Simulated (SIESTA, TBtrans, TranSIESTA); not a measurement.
# Transport through two Mo(100) faces with their outer planes 2.6 Å apart, first of a series, part 2 of 3

How does the conductance change along a series of junctions, the first being two Mo(100) faces with their outer planes 2.6 Å apart? The current runs along the third cell vector; the first and last atoms are layers of the leads.

SIESTA 5.4.2, TranSIESTA 5.4.2 and TBtrans 5.4.2; PBE, numerical atomic orbitals (SZP), PseudoDojo norm-conserving files converted to PSML; Green functions with half-infinite leads (the session's first sound run).

So far. Step 2 (One principal layer of the lead): SIESTA lists orbital radii in bohr. The longest on the lead's atoms, 7.78 bohr, is 4.12 Å, so two such orbitals overlap up to 8.23 Å; the nearest atoms of layers two apart are 8.21 Å apart. The projectors of the pseudopotentials let the Hamiltonian reach a little farther than the overlap. Step 3 (Self-consistent junction, 0 V, case gap 2.6 Å): The open region is not held to a fixed charge; it ends 5.1e-4 electron under neutrality, which is small.

**4. Transmission at zero bias, case gap 2.6 Å**

This step: PBE, numerical atomic orbitals (SZP), PseudoDojo norm-conserving files converted to PSML; open system by non-equilibrium Green functions (TBtrans 5.4.2).

With the Hamiltonian fixed, the transmission follows on an energy grid along the real axis; no further self-consistency is needed.

Input file TBT.fdf:

```
TS.Voltage 0 eV
%block TBT.k
  16 0 0 0.0
  0 16 0 0.0
  0 0 1 0.0
%endblock TBT.k
%block TBT.Contour.line
  from -1.02 eV to 1.02 eV
  delta 0.04 eV
  method mid-rule
%endblock TBT.Contour.line
TBT.T.Bulk true
TBT.DOS.Gf true
TBT.T.Eig 0
TBT.Elecs.Eta 0.0001 eV
%include DEV.fdf
```

Run with:

```
> OMP_NUM_THREADS=1 mpirun -n 4 tbtrans TBT.fdf > s0.tbt0.out
```

Log:

```text
[set-up: chosen lines alone; mixer, timer, moment and ruler lines and repeats of a warning are left out throughout]
                           *  WELCOME TO TBtrans  *
reinit: Reading from file TBT.fdf
reinit: System Label: DEV
tbt: Number of transport k-points = 130
tbt: Electronic temperature (reference)             =  300.0000 K
tbt: No applied bias
tbt:           >> Electrodes <<
tbt: >> Left
tbt:   Chemical shift                               =    0.000000 eV
tbt:   Electronic temperature                       =  300.000000 K
tbt:   Electrode self-energy imaginary Eta          =  0.1000E-03 eV
tbt: >> Right
tbt:   Chemical shift                               =    0.000000 eV
tbt:   Electronic temperature                       =  300.000000 K
tbt:   Electrode self-energy imaginary Eta          =  0.1000E-03 eV
ts:              >> TBtrans contour <<
 Left principal cell is extending out with 64 elements:
    Atom 4 connects with atom 1
    Orbital 46 connects with orbital 7
    Hamiltonian value: |H(46,5103)|@R=2 =  0.431E-06 eV
    Overlap          :  S(46,5103)|@R=2 = -0.528E-11
 Right principal cell is extending out with 64 elements:
    Atom 1 connects with atom 4
    Orbital 7 connects with orbital 46
    Hamiltonian value: |H(7,7690)|@R=-2 =  0.431E-06 eV
    Overlap          :  S(7,7690)|@R=-2 = -0.528E-11
Region (4): [A]-device
  [ 5 -- 8 ]
  [ 1 -- 4 ]
  [ 5 -- 8 ]
  [ 9 -- 12 ]
  [ 5 -- 8 ]
Region (2): [TRI] device region
tbt: [memory] sum of electrode and sparse: 3.959 MB
tbt: Estimated file size of DEV.TBT.nc: 4.030 MB
[...]
Currents (ensure entire Fermi function window):
Left -> Right, V [V] / I [A]:  0.00000     V /  0.00000     A
Left -> Right, V [V] / P [W]:  0.00000     V /  0.00000     W
```

Elapsed: 34 s, on 4 MPI ranks of Intel Xeon at 2.70GHz, shared host; peak memory 0.19 GiB.

Numbers from this step:

* transmission at the Fermi level: 0.5767
* open channels of the lead: 1.695
* conductance: 0.5735 G₀
* conductance per area: 4.45e14 S/m²

One spin. The transmission by energy, zero at the Fermi level:

```tsv
energy (eV)	transmission
-1.000	0.618
-0.920	0.587
-0.800	0.643
-0.720	0.581
-0.640	0.616
-0.600	0.607
-0.520	0.595
-0.440	0.652
-0.320	0.596
-0.240	0.544
-0.160	0.540
-0.040	0.578
0.000	0.577
0.040	0.567
0.160	0.565
0.240	0.576
0.320	0.528
0.440	0.593
0.520	0.559
0.600	0.548
0.720	0.566
0.800	0.582
0.880	0.648
0.920	0.640
1.000	0.616
```

At the mean Fermi level; k in fractions of b1, b2. Transmission by k, the first 40 of 130 rows:

```tsv
k1	k2	weight	t
-0.4375	0	0.007812	1.482
-0.375	0	0.007812	1.588
-0.3125	0	0.007812	0.194
-0.25	0	0.007812	0.2081
-0.1875	0	0.007812	0.2542
-0.125	0	0.007812	1.362
-0.0625	0	0.007812	1.386
0	0	0.003906	0.9348
0.5	0	0.003906	1.534
-0.4375	0.0625	0.007812	1.458
-0.375	0.0625	0.007812	1.485
-0.3125	0.0625	0.007812	0.2516
-0.25	0.0625	0.007812	0.2838
-0.1875	0.0625	0.007812	0.3044
-0.125	0.0625	0.007812	1.268
-0.0625	0.0625	0.007812	1.32
0	0.0625	0.007812	1.386
0.0625	0.0625	0.007812	1.32
0.125	0.0625	0.007812	1.268
0.1875	0.0625	0.007812	0.3044
0.25	0.0625	0.007812	0.2838
0.3125	0.0625	0.007812	0.2516
0.375	0.0625	0.007812	1.485
0.4375	0.0625	0.007812	1.458
0.5	0.0625	0.007812	1.503
-0.4375	0.125	0.007812	2.379
-0.375	0.125	0.007812	0.8287
-0.3125	0.125	0.007812	5.89e-7
-0.25	0.125	0.007812	0.3525
-0.1875	0.125	0.007812	0.4351
-0.125	0.125	0.007812	0.8792
-0.0625	0.125	0.007812	1.268
0	0.125	0.007812	1.362
0.0625	0.125	0.007812	1.268
0.125	0.125	0.007812	0.8792
0.1875	0.125	0.007812	0.4351
0.25	0.125	0.007812	0.3525
0.3125	0.125	0.007812	5.89e-7
0.375	0.125	0.007812	0.8287
0.4375	0.125	0.007812	2.379
```

Mulliken DOS an atom, one spin over height of the atomic layer and energy from the Fermi level.

Ten even steps from '_' (0.2 states/eV) to '@' (14.1 states/eV), each cell a mean:
```
________
________
________
________
________
________
________
________
________
________
________
________
________
________
________
________
________
________
________
________
++@@@@++
::====::
```
Columns: height of the atomic layer (Å) from 7.11 to 12.9 (not evenly spaced); rows upwards: energy from the Fermi level (eV) from -1 to 1.

One spin. The open channels of the lead by energy, zero at the Fermi level:

```tsv
energy (eV)	open channels of the lead
-1.000	1.82
-0.920	1.79
-0.880	1.73
-0.800	1.76
-0.720	1.66
-0.640	1.69
-0.600	1.63
-0.520	1.59
-0.440	1.59
-0.360	1.54
-0.320	1.57
-0.240	1.57
-0.160	1.61
-0.120	1.63
-0.040	1.68
0.000	1.69
0.040	1.73
0.120	1.74
0.160	1.71
0.240	1.91
0.320	1.99
0.360	2.12
0.440	2.35
0.520	2.38
0.600	2.40
0.640	2.43
0.720	2.51
0.800	2.55
0.880	2.88
0.920	2.94
1.000	2.90
```

The conductance is 0.573 G0. By hand: With G0 = 2e²/h = 77.48 µS, G = 0.573 × 77.48 µS = 44.4 µS, a resistance of 22.5 kΩ a cell. Per area that is a resistance of 0.00225 Ω µm², or 1.49 fΩ m² once the contact resistance of the lead's 1.695 channels (thermal mean) is taken off.

**5. The junction at zero bias, case gap 3.1 Å**

This step: PBE, numerical atomic orbitals (SZP), PseudoDojo norm-conserving files converted to PSML; open system by non-equilibrium Green functions (TranSIESTA 5.4.2).

Changed here: gap 3.1 Å.

Input file DEV.fdf:

```
SystemLabel DEV
NumberOfAtoms 12
NumberOfSpecies 1
%block ChemicalSpeciesLabel
  1 42 Mo
%endblock ChemicalSpeciesLabel
LatticeConstant 1.0 Ang
%block LatticeVectors
  3.160000 0.000000 0.000000
  0.000000 3.160000 0.000000
  0.000000 0.000000 20.480000
%endblock LatticeVectors
AtomicCoordinatesFormat Ang
%block AtomicCoordinatesAndAtomicSpecies
  0.000000 0.000000 0.790000 1
  1.580000 1.580000 2.370000 1
  0.000000 0.000000 3.950000 1
  1.580000 1.580000 5.530000 1
  0.000000 0.000000 7.110000 1
  1.580000 1.580000 8.690000 1
  0.000000 0.000000 11.790000 1
  1.580000 1.580000 13.370000 1
  0.000000 0.000000 14.950000 1
  1.580000 1.580000 16.530000 1
  0.000000 0.000000 18.110000 1
  1.580000 1.580000 19.690000 1
%endblock AtomicCoordinatesAndAtomicSpecies
XC.Functional GGA
XC.Authors PBE
PAO.BasisSize SZP
PAO.EnergyShift 0.01 Ry
PAO.SplitNorm 0.15
Mesh.Cutoff 300 Ry
ElectronicTemperature 300 K
Spin non-polarized
MaxSCFIterations 200
SCF.MustConverge true
SCF.DM.Tolerance 0.002
SCF.H.Tolerance 0.03 eV
TS.SCF.DM.Tolerance 0.0001
TS.SCF.H.Tolerance 2.205e-04 Ry
SCF.Mixer.Method Pulay
SCF.Mixer.Weight 0.05
SCF.Mixer.History 10
WriteMullikenPop 1
%block kgrid.MonkhorstPack
  8 0 0 0.0
  0 8 0 0.0
  0 0 3 0.0
%endblock kgrid.MonkhorstPack
%block TS.Elecs
  Left
  Right
%endblock TS.Elecs
%block TS.Elec.Left
  HS ELEC.TSHS
  DM-init bulk
  chemical-potential Left
  semi-inf-direction -A3
  electrode-position 1
  bulk true
  Eta 0.0001 eV
  Out-of-core true
  tbt.Out-of-core false
%endblock TS.Elec.Left
%block TS.Elec.Right
  HS ELEC.TSHS
  DM-init bulk
  chemical-potential Right
  semi-inf-direction +A3
  electrode-position end -1
  bulk true
  Eta 0.0001 eV
  Out-of-core true
  tbt.Out-of-core false
%endblock TS.Elec.Right
%block TS.ChemPots
  Left
  Right
%endblock TS.ChemPots
%block TS.ChemPot.Left
  mu V/2
  contour.eq
    begin
      C-Left
      T-Left
    end
%endblock TS.ChemPot.Left
%block TS.Contour.C-Left
  part circle
  from -80.0 eV + V/2 to -10 kT + V/2
  points 40
  method g-legendre
%endblock TS.Contour.C-Left
%block TS.Contour.T-Left
  part tail
  from prev to inf
  points 10
  method g-fermi
%endblock TS.Contour.T-Left
%block TS.ChemPot.Right
  mu -V/2
  contour.eq
    begin
      C-Right
      T-Right
    end
%endblock TS.ChemPot.Right
%block TS.Contour.C-Right
  part circle
  from -80.0 eV - V/2 to -10 kT - V/2
  points 40
  method g-legendre
%endblock TS.Contour.C-Right
%block TS.Contour.T-Right
  part tail
  from prev to inf
  points 10
  method g-fermi
%endblock TS.Contour.T-Right
TS.Elecs.Neglect.Principal true
TS.Contours.Eq.Pole 2.5 eV
%block TS.Contours.nEq
  neq
%endblock TS.Contours.nEq
%block TS.Contour.nEq.neq
  part line
  from -|V|/2 - 5 kT to |V|/2 + 5 kT
  delta 0.02 eV
  method mid-rule
%endblock TS.Contour.nEq.neq
Diag.ParallelOverK true
SaveElectrostaticPotential true
DM.UseSaveDM true
SolutionMethod transiesta
TS.Voltage 0 eV
TS.SCF.dQ.Converge false
TS.Contours.nEq.Eta 0.005 eV
```

Run with:

```
> OMP_NUM_THREADS=1 mpirun -n 4 siesta DEV.fdf > s1.scf0.out
```

Log:

```text
[...]
initatomlists: Number of atoms, orbitals, and projectors:     12   156   216
siesta: k-grid: Number of k-points = 110
ts: Voltage                                         =    0.0000 Volts
Attempting to read DM, EDM from TSDE file... Failed...
Attempting to read DM from file... Failed...
InitMesh: MESH = 36 x 36 x 216 = 279936
[...]
iscf     Eharris(eV)        E_KS(eV)     FreeEng(eV)     dDmax    Ef(eV) dHmax(eV)
[...]
ts-scf:   13   -29593.082282   -29592.729195   -29592.729195  0.001312 -3.621397  0.029746
[...]
ts-scf:   15   -29592.509214   -29592.714844   -29592.714844  0.000506 -3.621397  0.013941
ts-q:    55.025    54.921     1.027    54.921     1.027  0.891E-03
ts-scf:   16   -29592.754997   -29592.734871   -29592.734871  0.000053 -3.621397  0.002689
[...]
SCF Convergence by DM+H criterion
max |DM_out - DM_in|         :     0.0000531356
max |H_out - H_in|      (eV) :     0.0026886491
     Q(TS) - Q(dev)          :     0.0008909591
SCF cycle converged after 16 iterations
Total charge                  [Q]  :    168.00089
Excess charge                [dQ]  :  8.90959E-04
siesta:         Total =  -22933.509130
siesta:         Fermi =      -3.621397
Job completed
```

The job ended after 69 s (4 MPI ranks; peak memory 0.89 GiB).

The open region is not held to a fixed charge; it ends 8.9e-4 electron over neutrality, which is small.

**6. Transmission at zero bias, case gap 3.1 Å**

This step: PBE, numerical atomic orbitals (SZP), PseudoDojo norm-conserving files converted to PSML; open system by non-equilibrium Green functions (TBtrans 5.4.2).

TBT.fdf is that of step 4.

Run with:

```
> OMP_NUM_THREADS=1 mpirun -n 4 tbtrans TBT.fdf > s1.tbt0.out
```

Log:

```text
[set-up: chosen lines alone; mixer, timer, moment and ruler lines and repeats of a warning are left out throughout]
                           *  WELCOME TO TBtrans  *
reinit: Reading from file TBT.fdf
reinit: System Label: DEV
tbt: Number of transport k-points = 130
tbt: Electronic temperature (reference)             =  300.0000 K
tbt: No applied bias
tbt:           >> Electrodes <<
tbt: >> Left
tbt:   Chemical shift                               =    0.000000 eV
tbt:   Electronic temperature                       =  300.000000 K
[...]
Overlap          :  S(46,5103)|@R=2 = -0.528E-11
 Right principal cell is extending out with 64 elements:
    Atom 1 connects with atom 4
    Orbital 7 connects with orbital 46
    Hamiltonian value: |H(7,7690)|@R=-2 =  0.431E-06 eV
    Overlap          :  S(7,7690)|@R=-2 = -0.528E-11
Region (4): [A]-device
  [ 5 -- 8 ]
  [ 1 -- 4 ]
  [ 5 -- 8 ]
  [ 9 -- 12 ]
  [ 5 -- 8 ]
Region (2): [TRI] device region
tbt: [memory] sum of electrode and sparse: 3.908 MB
tbt: Estimated file size of DEV.TBT.nc: 4.030 MB
[...]
Currents (ensure entire Fermi function window):
Left -> Right, V [V] / I [A]:  0.00000     V /  0.00000     A
Left -> Right, V [V] / P [W]:  0.00000     V /  0.00000     W
```

Wall time 29 s (4 MPI ranks); peak memory 0.19 GiB.

One spin. Transmission against energy, zero at the Fermi level:

```tsv
energy (eV)	transmission
-1.000	0.345
-0.920	0.325
-0.880	0.326
-0.800	0.389
-0.720	0.419
-0.640	0.469
-0.600	0.485
-0.520	0.347
-0.440	0.457
-0.360	0.412
-0.320	0.397
-0.240	0.347
-0.160	0.357
-0.120	0.364
-0.040	0.399
0.000	0.409
0.040	0.411
0.120	0.423
0.160	0.424
0.240	0.365
0.320	0.380
0.360	0.390
0.440	0.415
0.520	0.432
0.600	0.428
0.640	0.425
0.720	0.413
0.800	0.404
0.880	0.417
0.920	0.434
1.000	0.460
```

The conductance is 0.405 G0, 29 % under that of the case gap 2.6 Å. Per area that is a resistance of 0.00318 Ω µm², or 2.42 fΩ m² once the contact resistance of the lead's 1.695 channels (thermal mean) is taken off.

**7. Self-consistent junction, 0 V, case gap 3.6 Å**

This step: PBE, numerical atomic orbitals (SZP), PseudoDojo norm-conserving files converted to PSML; open system by non-equilibrium Green functions (TranSIESTA 5.4.2).

Changed here: gap 3.6 Å.

Changes to DEV.fdf since step 5:

```diff
@@ -10,3 +10,3 @@
   0.000000 3.160000 0.000000
-  0.000000 0.000000 20.480000
+  0.000000 0.000000 20.980000
 %endblock LatticeVectors
@@ -20,8 +20,8 @@
   1.580000 1.580000 8.690000 1
-  0.000000 0.000000 11.790000 1
-  1.580000 1.580000 13.370000 1
-  0.000000 0.000000 14.950000 1
-  1.580000 1.580000 16.530000 1
-  0.000000 0.000000 18.110000 1
-  1.580000 1.580000 19.690000 1
+  0.000000 0.000000 12.290000 1
+  1.580000 1.580000 13.870000 1
+  0.000000 0.000000 15.450000 1
+  1.580000 1.580000 17.030000 1
+  0.000000 0.000000 18.610000 1
+  1.580000 1.580000 20.190000 1
 %endblock AtomicCoordinatesAndAtomicSpecies
```

Run with:

```
> OMP_NUM_THREADS=1 mpirun -n 4 siesta DEV.fdf > s2.scf0.out
```

Log:

```text
[...]
initatomlists: Number of atoms, orbitals, and projectors:     12   156   216
siesta: k-grid: Number of k-points = 110
ts: Voltage                                         =    0.0000 Volts
Attempting to read DM, EDM from TSDE file... Failed...
Attempting to read DM from file... Failed...
InitMesh: MESH = 36 x 36 x 240 = 311040
[...]
iscf     Eharris(eV)        E_KS(eV)     FreeEng(eV)     dDmax    Ef(eV) dHmax(eV)
[...]
ts-scf:   14   -29592.847752   -29592.627575   -29592.627575  0.000701 -3.621332  0.304478
[...]
ts-scf:   16   -29592.157234   -29592.210577   -29592.210577  0.000187 -3.621332  0.007064
ts-q:    55.031    54.921     1.025    54.921     1.025  0.179E-02
ts-scf:   17   -29592.201846   -29592.206231   -29592.206231  0.000049 -3.621332  0.000783
[...]
SCF Convergence by DM+H criterion
max |DM_out - DM_in|         :     0.0000488336
max |H_out - H_in|      (eV) :     0.0007825571
     Q(TS) - Q(dev)          :     0.0017900734
SCF cycle converged after 17 iterations
Total charge                  [Q]  :    168.00179
Excess charge                [dQ]  :  1.79007E-03
siesta:         Total =  -22932.980490
siesta:         Fermi =      -3.621332
Job completed
```

It took 1.7 min on 4 MPI ranks; peak memory 0.91 GiB.

The open region is not held to a fixed charge; it ends 0.0018 electron over neutrality, which is small.

**8. Transmission at zero bias, case gap 3.6 Å**

This step: PBE, numerical atomic orbitals (SZP), PseudoDojo norm-conserving files converted to PSML; open system by non-equilibrium Green functions (TBtrans 5.4.2).

TBT.fdf is that of step 6.

Run with:

```
> OMP_NUM_THREADS=1 mpirun -n 4 tbtrans TBT.fdf > s2.tbt0.out
```

Log:

```text
[set-up: chosen lines alone; mixer, timer, moment and ruler lines and repeats of a warning are left out throughout]
                           *  WELCOME TO TBtrans  *
reinit: Reading from file TBT.fdf
reinit: System Label: DEV
tbt: Number of transport k-points = 130
tbt: Electronic temperature (reference)             =  300.0000 K
tbt: No applied bias
tbt:           >> Electrodes <<
tbt: >> Left
tbt:   Chemical shift                               =    0.000000 eV
tbt:   Electronic temperature                       =  300.000000 K
[...]
Overlap          :  S(46,5103)|@R=2 = -0.528E-11
 Right principal cell is extending out with 64 elements:
    Atom 1 connects with atom 4
    Orbital 7 connects with orbital 46
    Hamiltonian value: |H(7,7690)|@R=-2 =  0.431E-06 eV
    Overlap          :  S(7,7690)|@R=-2 = -0.528E-11
Region (4): [A]-device
  [ 5 -- 8 ]
  [ 1 -- 4 ]
  [ 5 -- 7 ]
  [ 9 -- 12 ]
  [ 6 -- 8 ]
Region (2): [TRI] device region
tbt: [memory] sum of electrode and sparse: 3.845 MB
tbt: Estimated file size of DEV.TBT.nc: 4.029 MB
[...]
Currents (ensure entire Fermi function window):
Left -> Right, V [V] / I [A]:  0.00000     V /  0.00000     A
Left -> Right, V [V] / P [W]:  0.00000     V /  0.00000     W
```

Elapsed: 37 s, on 4 MPI ranks; peak memory 0.23 GiB.

One spin. The transmission by energy, zero at the Fermi level:

```tsv
energy (eV)	transmission
-1.000	0.210
-0.960	0.214
-0.880	0.211
-0.840	0.254
-0.800	0.249
-0.720	0.243
-0.680	0.268
-0.640	0.265
-0.600	0.290
-0.560	0.242
-0.520	0.259
-0.480	0.330
-0.440	0.309
-0.400	0.292
-0.360	0.286
-0.280	0.279
-0.240	0.265
-0.200	0.277
-0.120	0.273
-0.080	0.295
-0.040	0.289
0.000	0.326
0.040	0.338
0.080	0.324
0.120	0.323
0.200	0.280
0.240	0.274
0.280	0.287
0.360	0.323
0.400	0.319
0.440	0.349
0.520	0.378
0.560	0.398
0.640	0.379
0.680	0.349
0.720	0.343
0.800	0.336
0.840	0.321
0.880	0.340
0.960	0.375
1.000	0.383
```

The conductance is 0.316 G0, 0.55 times that of the case gap 2.6 Å. Per area that is a resistance of 0.00407 Ω µm², or 3.31 fΩ m² once the contact resistance of the lead's 1.695 channels (thermal mean) is taken off.

**9. The junction at zero bias, case gap 4.1 Å**

This step: PBE, numerical atomic orbitals (SZP), PseudoDojo norm-conserving files converted to PSML; open system by non-equilibrium Green functions (TranSIESTA 5.4.2).

Changed here: gap 4.1 Å.

Changes to DEV.fdf since step 7:

```diff
@@ -10,3 +10,3 @@
   0.000000 3.160000 0.000000
-  0.000000 0.000000 20.980000
+  0.000000 0.000000 21.480000
 %endblock LatticeVectors
@@ -20,8 +20,8 @@
   1.580000 1.580000 8.690000 1
-  0.000000 0.000000 12.290000 1
-  1.580000 1.580000 13.870000 1
-  0.000000 0.000000 15.450000 1
-  1.580000 1.580000 17.030000 1
-  0.000000 0.000000 18.610000 1
-  1.580000 1.580000 20.190000 1
+  0.000000 0.000000 12.790000 1
+  1.580000 1.580000 14.370000 1
+  0.000000 0.000000 15.950000 1
+  1.580000 1.580000 17.530000 1
+  0.000000 0.000000 19.110000 1
+  1.580000 1.580000 20.690000 1
 %endblock AtomicCoordinatesAndAtomicSpecies
```

Run with:

```
> OMP_NUM_THREADS=1 mpirun -n 4 siesta DEV.fdf > s3.scf0.out
```

Log:

```text
[...]
initatomlists: Number of atoms, orbitals, and projectors:     12   156   216
siesta: k-grid: Number of k-points = 110
ts: Voltage                                         =    0.0000 Volts
Attempting to read DM, EDM from TSDE file... Failed...
Attempting to read DM from file... Failed...
InitMesh: MESH = 36 x 36 x 240 = 311040
[...]
iscf     Eharris(eV)        E_KS(eV)     FreeEng(eV)     dDmax    Ef(eV) dHmax(eV)
[...]
ts-scf:   15   -29592.032791   -29591.915299   -29591.915299  0.000262 -3.626245  0.004252
[...]
ts-scf:   17   -29591.927193   -29591.927774   -29591.927774  0.000135 -3.626245  0.002996
ts-q:    55.029    54.921     1.026    54.921     1.026  0.191E-02
ts-scf:   18   -29591.941516   -29591.934634   -29591.934634  0.000035 -3.626245  0.000447
[...]
SCF Convergence by DM+H criterion
max |DM_out - DM_in|         :     0.0000345046
max |H_out - H_in|      (eV) :     0.0004468786
     Q(TS) - Q(dev)          :     0.0019113446
SCF cycle converged after 18 iterations
Total charge                  [Q]  :    168.00191
Excess charge                [dQ]  :  1.91134E-03
siesta:         Total =  -22932.708892
siesta:         Fermi =      -3.626245
Job completed
```

Elapsed: 1.9 min, on 4 MPI ranks; peak memory 0.91 GiB.

The open region is not held to a fixed charge; it ends 0.0019 electron over neutrality, which is small.

[end of part 2 of 3]

[Logs are printed without paths, hosts, clocks, repeated set-up lines and the standing remarks that a program may print on its own settings, such as how far it seeks lower states.]

[Hosts, paths, dates, database ids (printed as entryN), source tags and the programs' standing remarks are cut or masked in the printed files.]

[The hand estimate by Mott's formula is printed only where it lies within 25 % of the full integral.]
